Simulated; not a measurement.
**A faulty run on H-capped AlP nanocrystal (octahedron) (56 atoms)**

Program: an electronic-structure code. The cell: 13 P, 13 Al and 30 H.

input.yaml reads:

```yaml
crystal:
  lattice:
    - [20.2923, 0.0, 0.0]
    - [0.0, 20.2923, 0.0]
    - [0.0, 0.0, 20.2923]
  atoms:
    - { symbol: P, position: [0.3959, 0.39662, 0.53115] }
    - { symbol: P, position: [0.39631, 0.53164, 0.39776] }
    - { symbol: P, position: [0.2621, 0.53155, 0.53071] }
    - { symbol: Al, position: [0.32871, 0.46425, 0.59713] }
    - { symbol: P, position: [0.39776, 0.52946, 0.66654] }
    - { symbol: Al, position: [0.3288, 0.59804, 0.46275] }
    - { symbol: P, position: [0.39595, 0.6662, 0.52962] }
    - { symbol: P, position: [0.52969, 0.39823, 0.39735] }
    - { symbol: P, position: [0.53133, 0.26242, 0.53094] }
    - { symbol: Al, position: [0.46507, 0.32969, 0.60016] }
    - { symbol: P, position: [0.53167, 0.39754, 0.66789] }
    - { symbol: Al, position: [0.60034, 0.32954, 0.46401] }
    - { symbol: P, position: [0.66565, 0.39642, 0.53096] }
    - { symbol: P, position: [0.5306, 0.53192, 0.26259] }
    - { symbol: Al, position: [0.46611, 0.5999, 0.32885] }
    - { symbol: P, position: [0.53001, 0.66555, 0.39717] }
    - { symbol: Al, position: [0.59709, 0.46248, 0.32988] }
    - { symbol: P, position: [0.66695, 0.53004, 0.39614] }
    [... 32 atom lines left out ...]
    - { symbol: H, position: [0.4187, 0.42001, 0.77823] }
    - { symbol: H, position: [0.51036, 0.50848, 0.77751] }
    - { symbol: H, position: [0.50879, 0.77843, 0.51031] }
    - { symbol: H, position: [0.41902, 0.77906, 0.41988] }
    - { symbol: H, position: [0.7794, 0.5093, 0.50936] }
    - { symbol: H, position: [0.7788, 0.4184, 0.41864] }
kpoints:
  mp_grid: { grid: [1, 1, 1] }
hamiltonian:
  xc: pbe
scf:
  occupations: { method: fermi_dirac, width: 0.025 }
  eigensolver: { kind: { support_functions: { accuracy: low, radius: "4 eV" } } }
  mixing: { beta: 0.4 }
  max_iter: 50
output:
  forces: true
```

The run is started by

```sh
$ dft run input.yaml --threads 8 --pin off --max-ram 15872MiB --backend cpu --events-out ev --progress --plain --runs-dir out
```

The program printed:

```text
Error: YAML parse error: error: line 69 column 70: expected [length], got [energy] (`eV`)
  --> <input>:69:66
   |
67 | …
68 | …upations: { method: fermi_dirac, width: 0.025 }
69 | …ensolver: { kind: { support_functions: { accuracy: low, radius: "4 eV" } } }
   |                                                                  ^ expected [length], got [energy] (`eV`)
70 | …ing: { beta: 0.4 }
71 | …_iter: 50
   |
```

Run time: 0.02 s. Hardware: 8 threads of Arm Neoverse V1, shared host; peak memory 0.022 GiB.

**Question.** What is wrong with this input, and how is it mended?

A radius in the wrong unit: support_functions.radius = "4 eV".

The fix is to give the radius as a length.

The program refused it before any cycle.

[Logs are printed without paths, hosts, clocks, repeated set-up lines and the standing remarks that a program may print on its own settings, such as how far it seeks lower states.]

[Hosts, paths, dates, database ids (printed as entryN), source tags and the programs' standing remarks are cut or masked in the printed files.]
